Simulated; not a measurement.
# Residual resistivity of an alloy: Al(111) with 4 layers of random Al-Mo, 2x2

Wanted: resistance against the alloy's length, first Al(111) with 4 layers of random Al-Mo, 2x2.

Main program and level: unnamed code; plane-wave DFT, PBE, PAW files; ballistic transport by layer matching (Landauer), zero bias; PAW set soft_1.

### 1. Starting point

The cell holds 40 atoms: 28 Al and 12 Mo. Its edges and angles: a = 5.725 Å, b = 5.725 Å, c = 23.429 Å, α = 93.5°, β = 86.5°, γ = 120.0°. It derives from Al. Regions: lead, 24 atoms (24 Al); scattering region, 16 atoms (12 Mo and 4 Al). The structure is stacked along c, and the current runs across the ab planes.

### 2. With 4 alloy layers

In 4 layers a share of 0.75 of the sites is given to Mo at random. The layers about the cell's end stay perfect and serve as the lead. Disorder leaves little or no symmetry, which makes such runs dear. Energies from -0.05 to 0.05 eV in steps of 0.05 eV are too few for the program's thermal sum, so it prints no conductance; for a metal the transmission near the Fermi level serves, at a fraction of the cost.

Input file input.yaml:

```yaml
crystal:
  lattice:
    - [5.7246940741, 0.0, 0.0]
    - [-2.862347037, 4.957730497, 0.0]
    - [1.4311735185, -0.8262884162, 23.3709656917]
  atoms:
    - { symbol: Al, position: [0.9916666667, 0.0083333333, 0.05] }
    - { symbol: Al, position: [0.9916666667, 0.5083333333, 0.05] }
    - { symbol: Al, position: [0.4916666667, 0.0083333333, 0.05] }
    - { symbol: Al, position: [0.4916666667, 0.5083333333, 0.05] }
    - { symbol: Al, position: [0.1416666667, 0.3583333333, 0.15] }
    - { symbol: Al, position: [0.1416666667, 0.8583333333, 0.15] }
    - { symbol: Al, position: [0.6416666667, 0.3583333333, 0.15] }
    - { symbol: Al, position: [0.6416666667, 0.8583333333, 0.15] }
    - { symbol: Al, position: [0.2916666667, 0.2083333333, 0.25] }
    - { symbol: Al, position: [0.2916666667, 0.7083333333, 0.25] }
    - { symbol: Al, position: [0.7916666667, 0.2083333333, 0.25] }
    - { symbol: Al, position: [0.7916666667, 0.7083333333, 0.25] }
    - { symbol: Mo, position: [0.9416666667, 0.0583333333, 0.35] }
    - { symbol: Al, position: [0.9416666667, 0.5583333333, 0.35] }
    - { symbol: Mo, position: [0.4416666667, 0.0583333333, 0.35] }
    - { symbol: Mo, position: [0.4416666667, 0.5583333333, 0.35] }
    - { symbol: Mo, position: [0.0916666667, 0.4083333333, 0.45] }
    - { symbol: Al, position: [0.0916666667, 0.9083333333, 0.45] }
    - { symbol: Mo, position: [0.5916666667, 0.4083333333, 0.45] }
    - { symbol: Mo, position: [0.5916666667, 0.9083333333, 0.45] }
    - { symbol: Mo, position: [0.2416666667, 0.2583333333, 0.55] }
    - { symbol: Mo, position: [0.2416666667, 0.7583333333, 0.55] }
    - { symbol: Al, position: [0.7416666667, 0.2583333333, 0.55] }
    - { symbol: Mo, position: [0.7416666667, 0.7583333333, 0.55] }
    - { symbol: Mo, position: [0.8916666667, 0.1083333333, 0.65] }
    - { symbol: Mo, position: [0.8916666667, 0.6083333333, 0.65] }
    - { symbol: Al, position: [0.3916666667, 0.1083333333, 0.65] }
    - { symbol: Mo, position: [0.3916666667, 0.6083333333, 0.65] }
    - { symbol: Al, position: [0.0416666667, 0.4583333333, 0.75] }
    - { symbol: Al, position: [0.0416666667, 0.9583333333, 0.75] }
    - { symbol: Al, position: [0.5416666667, 0.4583333333, 0.75] }
    - { symbol: Al, position: [0.5416666667, 0.9583333333, 0.75] }
    - { symbol: Al, position: [0.1916666667, 0.3083333333, 0.85] }
    - { symbol: Al, position: [0.1916666667, 0.8083333333, 0.85] }
    - { symbol: Al, position: [0.6916666667, 0.3083333333, 0.85] }
    - { symbol: Al, position: [0.6916666667, 0.8083333333, 0.85] }
    - { symbol: Al, position: [0.8416666667, 0.1583333333, 0.95] }
    - { symbol: Al, position: [0.8416666667, 0.6583333333, 0.95] }
    - { symbol: Al, position: [0.3416666667, 0.1583333333, 0.95] }
    - { symbol: Al, position: [0.3416666667, 0.6583333333, 0.95] }
kpoints:
  mp_grid: { grid: [5, 5, 1] }
hamiltonian:
  xc: pbe
  pseudopotentials: { kind: paw, paw: { folder: soft_1 } }
scf:
  occupations: { method: fermi_dirac, width: 0.1 }
output:
  transmission:
    leads: [[0, 4]]
    kmesh: [10, 10]
    e_range: [-0.05, 0.05]
    de: 0.05
  write_potential: true
  write_density: true
  volumetric_format: npy
```

Launch:

```
$ dft run input.yaml --threads 4 --pin off --max-ram 15360MiB --backend cpu --events-out ev --progress --plain --runs-dir out
```

Numbers of over 12 decimals in the logs are rounded to 6 here.

Output:

```text
Engine: dft, aarch64-unknown-linux-gnu
Pseudopotentials: kind: paw
Pseudopotential: Al, paw, valence charge 3, recommended cutoff 420 eV (normal), soft_1/Al.paw
Pseudopotential: Mo, paw, valence charge 14, recommended cutoff 420 eV (normal), soft_1/Mo.paw
Functional definition: PBE
  parameter kappa = 0.804
  parameter beta = 0.066725
  exchange = pbe_x(kappa = kappa, mu = beta*pi^2/3)
  correlation = pbe_c(beta = beta)
Crystal: 40 atoms, lattice volume = 663.303 Å³
Basis set: ecut = 420 eV, 13043 PW (Γ)
Bands: 166, of which v1, the nominal top of the filled ones, is band 126 counted from 1 (125 counted from 0)
Symmetry: 2 space group operations
Space group: C2 (ITA 5), of the structure as read, at distance tolerance 8.7e-5 Å
k-points: 9 of 25 (time reversal used)
Non-local potential: Al, projectors of the file, l = 0: 2, l = 1: 2, l = 2: 1
Non-local potential: Mo, projectors of the file, l = 0: 3, l = 1: 2, l = 2: 2, l = 3: 1
PAW form: soft (Blöchl's): semilocal exchange-correlation on the pseudo side does not see the compensation charge
PAW one-centre angular grid: Al, 110 points (default); XC on 64 Gauss nodes
PAW one-centre angular grid: Mo, 590 points (default); XC on 64 Gauss nodes
Initial density: superposition of atomic densities (chi_scale 0.1, normalization cell, long waves of neutral atoms (reshape's long-wave potential 9.78 eV rms, cloud 2.75 Å wide))
Initial wavefunctions: pseudopotential atomic-orbital guess
Functional: x = pbe(κ = 0.804, μ = 0.219515), c = pbe(β = 0.066725)
SCF iter   1: F=—  HF=-74542.563848 eV  |F-HF|=—  |Δ(HF+E_count)|=         —  Δρ=9.20e-2  dr2=4.81e2  ethr=3.10e-3  ⟨swp⟩=6.2  Hψ=6041  notcnv=0
preconditioner: auto → Kerker (q_TF=auto, 2.322 Å⁻¹)  [metal: Δε(μ)=0.006 eV  Ē_g=5.398 eV  σ=0.100 eV  W_gap=0.01  n_scr=138 (ndim 8)  ℏωp=18.0 eV  f_vac=0.000  D(μ)=25.40/eV (n_scr^D=212)]
SCF iter   2: F=—  HF=-74526.279380 eV  |F-HF|=—  |Δ(HF+E_count)|=    1.63e1  Δρ=4.56e-2  dr2=8.43e1  ethr=3.10e-3  ⟨swp⟩=3.0  Hψ=3343  notcnv=0  defer=8
SCF iter   3: F=—  HF=-74522.068231 eV  |F-HF|=—  |Δ(HF+E_count)|=    4.21e0  Δρ=7.94e-3  dr2=4.07e0  ethr=3.10e-3  ⟨swp⟩=5.7  Hψ=4833  notcnv=0  defer=3
SCF iter   4: F=—  HF=-74522.002061 eV  |F-HF|=—  |Δ(HF+E_count)|=   6.62e-2  Δρ=3.69e-3  dr2=1.86e-1  ethr=1.62e-3  ⟨swp⟩=1.3  Hψ=1544  notcnv=0  defer=3
SCF iter   5: F=—  HF=-74521.975565 eV  |F-HF|=—  |Δ(HF+E_count)|=   2.65e-2  Δρ=7.72e-4  dr2=7.61e-3  ethr=7.37e-5  ⟨swp⟩=2.1  Hψ=2465  notcnv=0  defer=3
SCF iter   6: F=—  HF=-74521.974357 eV  |F-HF|=—  |Δ(HF+E_count)|=   1.21e-3  Δρ=1.50e-4  dr2=6.89e-4  ethr=3.02e-6  ⟨swp⟩=1.0  Hψ=1491  notcnv=0  defer=3
SCF iter   7: F=—  HF=-74521.974325 eV  |F-HF|=—  |Δ(HF+E_count)|=   3.25e-5  Δρ=2.79e-5  dr2=4.28e-5  ethr=2.74e-7  ⟨swp⟩=1.1  Hψ=1517  notcnv=0  defer=3
SCF iter   8: F=—  HF=-74521.974471 eV  |F-HF|=—  |Δ(HF+E_count)|=   1.46e-4  Δρ=3.85e-6  dr2=4.37e-7  ethr=1.70e-8  ⟨swp⟩=2.0  Hψ=1579  notcnv=0  defer=3
SCF iter   9: F=-74521.974471 eV  HF=-74521.974471 eV  |F-HF|=3.62e-8  |Δ(HF+E_count)|=   8.48e-8  Δρ=1.07e-6  dr2=3.94e-8  ethr=3.97e-11  ⟨swp⟩=8.9  Hψ=4362  notcnv=0
SCF 1 converged in 9 iterations: F = -74521.974471 eV  dr2 = 3.94e-8
  greatest PAW one-centre occupation: 0.999 electrons in one spin orbital (limit 2), on the Mo atom at site 23 (counted from 0), in its partial waves of l = 0
transmission: 178 of 1768 steps passed
transmission: 354 of 1768 steps passed
[...]
transmission: 1768 of 1768 steps passed
SCF converged after 9 iterations
Free energy (F): -74521.974471 eV
Harris-Foulkes:  -74521.974471 eV  (|F-HF|=3.62e-8)
Internal energy: -74521.139291 eV  (E = F + TS)
E sigma→0 (E₀):  -74521.556881 eV
Entropy (-TS):   -0.835180 eV (-20.879 meV/atom)
Fermi energy:    11.322928 eV
--- Per-component energies (eV) ---
  E_band       = -1661.345465
  E_kinetic    = 5664.334497
  E_local      = -92891.668852  (includes V_loc(G=0)·N_el)
  E_nonlocal   = 2064.613857
  E_hartree    = 44474.898796
  E_xc         = -3156.339262
  E_vxc        = -3434.924394  (∫ρ·V_xc dr)
  E_paw        = -51685.301715  (= ΣΔE_a)
  E_vpaw       = -2013.559908  (= ΣTr[D̂ρ^β])
  E_aug_tail   = 0.000553  (compensation charges beyond the density's cutoff)
  E_ewald      = 21008.322833
  E_smearing   = -0.835180  (= −TS)
  E_closure    = 0.000000  (closes the sum)
  Σ components = -74521.974471   (vs F -74521.974471, Δ=0.00e0)
--- Band table (eV; the first three rows and the last of 9) ---
  k-point 0: bands = [... 122 lower, 10.9782, 10.9923, 11.3451, 11.3663, 11.4660, 11.5265, 11.5408, 11.5457, ... 36 higher]
  k-point 1: bands = [... 122 lower, 10.9503, 10.9946, 11.1245, 11.2070, 11.3041, 11.3911, 11.4351, 11.5284, ... 36 higher]
  k-point 2: bands = [... 122 lower, 11.1079, 11.2785, 11.3722, 11.4445, 11.4786, 11.5300, 11.5716, 11.6062, ... 36 higher]
  k-point 8: bands = [... 122 lower, 11.0530, 11.2429, 11.3409, 11.3691, 11.4311, 11.5267, 11.5389, 11.5484, ... 36 higher]
--- Transmission ---
  basis      : 253 plane waves across, 34 finite elements along
  points     : 52, standing for a mesh of 10 x 10
  energies   : 3 from -0.050000 to 0.050000 eV about the Fermi level, 0.050000 eV apart; the leads are filled to 0.000000 eV, and channels, transmission and decay are at 0.000000 eV
  crystal 0  : Al4, at the sites [0, 4], period 2.3371 Å, over 14.02 Å; its Hamiltonian steps by up to 37.9 meV: too much for a lead, lay more layers or, if its atoms are ordered, name the step of that order
    offset         : up to 0.0000 Å between an atom of the period and one for which it stands
    channels       : 5.590000e0 a spin
    conductance    : none, the energies end too early or step too widely for 300 K: set another output.transmission.e_range or a lower de, or, where they end at an eighth of basis.ecutwfc, a higher one
  junction   : crystal 0 to crystal 0, 0.70 to 21.73 Å
    transmission   : 1.482924e0 a spin
    conductance    : none, the energies end too early or step too widely for 300 K: set another output.transmission.e_range or a lower de, or, where they end at an eighth of basis.ecutwfc, a higher one
```

Wall time 5.5 min (4 threads of Arm Neoverse V2, shared host); peak memory 2.5 GiB; 21 min of CPU time.

In the SCF lines HF is the Harris–Foulkes energy and dr2 the Hartree energy of the density residual, in eV; the loop may stop once dr2 is under the threshold and the program's other checks hold. Hψ counts applications of the Hamiltonian.

This step gave:

| Item | Value |
| --- | --- |
| free energy | -74521.9745 eV |
| energy at zero smearing | -74521.5569 eV |
| Fermi energy | 11.32 eV |
| cell area | 28.38 Å² |
| transmission per spin nearest the Fermi level | 1.483 |
| open channels per spin nearest the Fermi level | 5.59 |
| step of the lead's potential | 37.9 meV |

Per spin. Transmission, zone mean against energy, zero at the Fermi level:

| energy (eV) | transmission, zone mean |
| --- | --- |
| -0.0500 | 1.46 |
| 0.0000 | 1.48 |
| 0.0500 | 1.53 |

Per spin. Table of open channels, zone mean, lead by energy, zero at the Fermi level:

| energy (eV) | open channels, zone mean, lead |
| --- | --- |
| -0.0500 | 5.41 |
| 0.0000 | 5.59 |
| 0.0500 | 5.59 |

Transmission over k1 and k2. At 0.0000 eV from the Fermi level.

Values, 10 rows by 10 columns:
```
1.30 1.49 1.63 1.55 1.54 1.36 1.40 0.99 1.50 1.26
0.67 1.63 0.99 1.58 1.89 1.52 1.64 1.43 1.34 1.50
1.35 1.55 1.58 1.81 1.65 1.85 2.12 1.10 1.43 0.99
1.08 1.54 1.89 1.65 1.83 1.96 1.76 2.12 1.64 1.40
0.99 1.36 1.52 1.85 1.96 2.39 1.96 1.85 1.52 1.36
1.08 1.40 1.64 2.12 1.76 1.96 1.83 1.65 1.89 1.54
1.35 0.99 1.43 1.10 2.12 1.85 1.65 1.81 1.58 1.55
0.67 1.50 1.34 1.43 1.64 1.52 1.89 1.58 0.99 1.63
1.30 1.26 1.50 0.99 1.40 1.36 1.54 1.55 1.63 1.49
0.70 1.30 0.67 1.35 1.08 0.99 1.08 1.35 0.67 1.30
```
Columns: k1 (b1) from -0.5 to 0.4; rows upwards: k2 (b2) from -0.5 to 0.4.

Open channels over k1 and k2. At 0.0000 eV from the Fermi level.

Values, 10 rows by 10 columns:
```
5.00 6.00 6.00 8.00 6.00 6.00 5.00 3.00 4.00 3.00
4.00 6.00 5.00 7.00 7.00 5.00 6.00 4.00 4.00 4.00
4.00 8.00 7.00 7.00 7.00 7.00 7.00 8.00 4.00 3.00
5.00 6.00 7.00 7.00 6.00 6.00 7.00 7.00 6.00 5.00
4.00 6.00 5.00 7.00 6.00 7.00 6.00 7.00 5.00 6.00
5.00 5.00 6.00 7.00 7.00 6.00 6.00 7.00 7.00 6.00
4.00 3.00 4.00 8.00 7.00 7.00 7.00 7.00 7.00 8.00
4.00 4.00 4.00 4.00 6.00 5.00 7.00 7.00 5.00 6.00
5.00 3.00 4.00 3.00 5.00 6.00 6.00 8.00 6.00 6.00
4.00 5.00 4.00 4.00 5.00 4.00 5.00 4.00 4.00 5.00
```
Columns: k1 (b1) from -0.5 to 0.4; rows upwards: k2 (b2) from -0.5 to 0.4.

Over the solved energies the transmission per spin lies between 1.46 and 1.53, out of 5.53 channels of the lead on average (up to 5.59). The log calls the step of a lead's potential too much.

### 3. With 8 alloy layers

In 8 layers a share of 0.75 of the sites is given to Mo at random. A fresh draw is used; the growth of the resistance with length is what counts.

System of this step: Al(111) with 8 layers of random Al-Mo, 2x2. The cell holds 56 atoms: 32 Al and 24 Mo. Cell: a = 5.725 Å, b = 5.725 Å, c = 32.761 Å, α = 87.5°, β = 92.5°, γ = 120.0°. It derives from Al. Regions: lead, 24 atoms (24 Al); scattering region, 32 atoms (8 Al and 24 Mo). The structure is stacked along c, and the current runs across the ab planes.

Input file input.yaml:

```yaml
crystal:
  lattice:
    - [5.7246940741, 0.0, 0.0]
    - [-2.862347037, 4.957730497, 0.0]
    - [-1.4311735185, 0.8262884162, 32.7193519684]
  atoms:
    - { symbol: Al, position: [0.005952381, 0.994047619, 0.0357142857] }
    - { symbol: Al, position: [0.005952381, 0.494047619, 0.0357142857] }
    - { symbol: Al, position: [0.505952381, 0.994047619, 0.0357142857] }
    - { symbol: Al, position: [0.505952381, 0.494047619, 0.0357142857] }
    - { symbol: Al, position: [0.1845238095, 0.3154761905, 0.1071428571] }
    - { symbol: Al, position: [0.1845238095, 0.8154761905, 0.1071428571] }
    - { symbol: Al, position: [0.6845238095, 0.3154761905, 0.1071428571] }
    - { symbol: Al, position: [0.6845238095, 0.8154761905, 0.1071428571] }
    - { symbol: Al, position: [0.3630952381, 0.1369047619, 0.1785714286] }
    - { symbol: Al, position: [0.3630952381, 0.6369047619, 0.1785714286] }
    - { symbol: Al, position: [0.8630952381, 0.1369047619, 0.1785714286] }
    - { symbol: Al, position: [0.8630952381, 0.6369047619, 0.1785714286] }
    - { symbol: Al, position: [0.0416666667, 0.9583333333, 0.25] }
    - { symbol: Mo, position: [0.0416666667, 0.4583333333, 0.25] }
    - { symbol: Mo, position: [0.5416666667, 0.9583333333, 0.25] }
    - { symbol: Mo, position: [0.5416666667, 0.4583333333, 0.25] }
    - { symbol: Mo, position: [0.2202380952, 0.2797619048, 0.3214285714] }
    - { symbol: Mo, position: [0.2202380952, 0.7797619048, 0.3214285714] }
    - { symbol: Mo, position: [0.7202380952, 0.2797619048, 0.3214285714] }
    - { symbol: Al, position: [0.7202380952, 0.7797619048, 0.3214285714] }
    - { symbol: Mo, position: [0.3988095238, 0.1011904762, 0.3928571429] }
    - { symbol: Mo, position: [0.3988095238, 0.6011904762, 0.3928571429] }
    - { symbol: Mo, position: [0.8988095238, 0.1011904762, 0.3928571429] }
    - { symbol: Al, position: [0.8988095238, 0.6011904762, 0.3928571429] }
    - { symbol: Mo, position: [0.0773809524, 0.9226190476, 0.4642857143] }
    - { symbol: Mo, position: [0.0773809524, 0.4226190476, 0.4642857143] }
    - { symbol: Al, position: [0.5773809524, 0.9226190476, 0.4642857143] }
    - { symbol: Mo, position: [0.5773809524, 0.4226190476, 0.4642857143] }
    - { symbol: Mo, position: [0.255952381, 0.244047619, 0.5357142857] }
    - { symbol: Mo, position: [0.255952381, 0.744047619, 0.5357142857] }
    - { symbol: Mo, position: [0.755952381, 0.244047619, 0.5357142857] }
    - { symbol: Mo, position: [0.755952381, 0.744047619, 0.5357142857] }
    - { symbol: Al, position: [0.4345238095, 0.0654761905, 0.6071428571] }
    - { symbol: Mo, position: [0.4345238095, 0.5654761905, 0.6071428571] }
    - { symbol: Al, position: [0.9345238095, 0.0654761905, 0.6071428571] }
    - { symbol: Mo, position: [0.9345238095, 0.5654761905, 0.6071428571] }
    - { symbol: Mo, position: [0.1130952381, 0.8869047619, 0.6785714286] }
    - { symbol: Mo, position: [0.1130952381, 0.3869047619, 0.6785714286] }
    - { symbol: Mo, position: [0.6130952381, 0.8869047619, 0.6785714286] }
    - { symbol: Mo, position: [0.6130952381, 0.3869047619, 0.6785714286] }
    - { symbol: Mo, position: [0.2916666667, 0.2083333333, 0.75] }
    - { symbol: Mo, position: [0.2916666667, 0.7083333333, 0.75] }
    - { symbol: Al, position: [0.7916666667, 0.2083333333, 0.75] }
    - { symbol: Al, position: [0.7916666667, 0.7083333333, 0.75] }
    - { symbol: Al, position: [0.4702380952, 0.0297619048, 0.8214285714] }
    - { symbol: Al, position: [0.4702380952, 0.5297619048, 0.8214285714] }
    - { symbol: Al, position: [0.9702380952, 0.0297619048, 0.8214285714] }
    - { symbol: Al, position: [0.9702380952, 0.5297619048, 0.8214285714] }
    - { symbol: Al, position: [0.1488095238, 0.8511904762, 0.8928571429] }
    - { symbol: Al, position: [0.1488095238, 0.3511904762, 0.8928571429] }
    - { symbol: Al, position: [0.6488095238, 0.8511904762, 0.8928571429] }
    - { symbol: Al, position: [0.6488095238, 0.3511904762, 0.8928571429] }
    - { symbol: Al, position: [0.3273809524, 0.1726190476, 0.9642857143] }
    - { symbol: Al, position: [0.3273809524, 0.6726190476, 0.9642857143] }
    - { symbol: Al, position: [0.8273809524, 0.1726190476, 0.9642857143] }
    - { symbol: Al, position: [0.8273809524, 0.6726190476, 0.9642857143] }
kpoints:
  mp_grid: { grid: [5, 5, 1] }
hamiltonian:
  xc: pbe
  pseudopotentials: { kind: paw, paw: { folder: soft_1 } }
scf:
  occupations: { method: fermi_dirac, width: 0.1 }
output:
  transmission:
    leads: [[0, 4]]
    kmesh: [10, 10]
    e_range: [-0.05, 0.05]
    de: 0.05
  write_potential: true
  write_density: true
  volumetric_format: npy
```

Output:

```text
[...]
Crystal: 56 atoms, lattice volume = 928.624 Å³
Basis set: ecut = 420 eV, 18271 PW (Γ)
Bands: 272, of which v1, the nominal top of the filled ones, is band 216 counted from 1 (215 counted from 0)
Symmetry: 1 space group operations
[...]
k-points: 13 of 25 (time reversal used)
[...]
SCF iter   1: F=—  HF=-136170.490129 eV  |F-HF|=—  |Δ(HF+E_count)|=         —  Δρ=9.19e-2  dr2=5.04e2  ethr=3.10e-3  ⟨swp⟩=6.2  Hψ=13334  notcnv=0
[...]
SCF iter  10: F=-136141.759063 eV  HF=-136141.759063 eV  |F-HF|=3.29e-9  |Δ(HF+E_count)|=   2.23e-8  Δρ=3.42e-7  dr2=4.01e-9  ethr=2.31e-11  ⟨swp⟩=1.0  Hψ=7136  notcnv=0
SCF 1 converged in 10 iterations: F = -136141.759063 eV  dr2 = 4.01e-9
[...]
transmission: 262 of 2600 steps passed
transmission: 522 of 2600 steps passed
[...]
transmission: 2600 of 2600 steps passed
SCF converged after 10 iterations
Free energy (F): -136141.759063 eV
[...]
Internal energy: -136140.382501 eV  (E = F + TS)
E sigma→0 (E₀):  -136141.070782 eV
Entropy (-TS):   -1.376562 eV (-24.581 meV/atom)
Fermi energy:    12.785869 eV
[...]
--- Band table (eV; the first three rows and the last of 13) ---
  k-point 0: bands = [... 212 lower, 12.6328, 12.6849, 12.7552, 12.7634, 12.8377, 12.8816, 12.8994, 12.9512, ... 52 higher]
  k-point 1: bands = [... 212 lower, 12.5898, 12.6087, 12.6814, 12.7225, 12.7587, 12.8315, 12.8529, 12.9061, ... 52 higher]
  k-point 2: bands = [... 212 lower, 12.6927, 12.7508, 12.7758, 12.7897, 12.8407, 12.8686, 12.9469, 12.9637, ... 52 higher]
  k-point 12: bands = [... 212 lower, 12.6250, 12.6681, 12.7217, 12.7622, 12.8108, 12.8281, 12.8478, 12.9078, ... 52 higher]
--- Transmission ---
  basis      : 253 plane waves across, 50 finite elements along
  points     : 52, standing for a mesh of 10 x 10
[...]
channels       : 5.590000e0 a spin
[...]
junction   : crystal 0 to crystal 0, 0.70 to 31.08 Å
    transmission   : 1.309867e0 a spin
[...]
```

Wall time 10 min (4 threads); peak memory 5.6 GiB; 38 min of CPU time.

Numbers from this step:

```yaml
free_energy: -136141.7591 eV
energy_at_zero_smearing: -136141.0708 eV
fermi_energy: 12.79 eV
transmission_per_spin_nearest_the_fermi_level: 1.310
step_of_the_lead_s_potential: 29.1 meV
```

Per spin. The transmission, zone mean by energy, zero at the Fermi level:

| energy (eV) | transmission, zone mean |
| --- | --- |
| -0.0500 | 1.33 |
| 0.0000 | 1.31 |
| 0.0500 | 1.29 |

Over the solved energies the transmission per spin lies between 1.29 and 1.33, out of 5.45 channels of the lead on average (up to 5.59). The log calls the step of a lead's potential too much.

(Part 1 of 2 ends here.)

[Logs are printed without paths, hosts, clocks, repeated set-up lines and the standing remarks that a program may print on its own settings, such as how far it seeks lower states.]

[Hosts, paths, dates, database ids (printed as entryN), source tags and the programs' standing remarks are cut or masked in the printed files.]
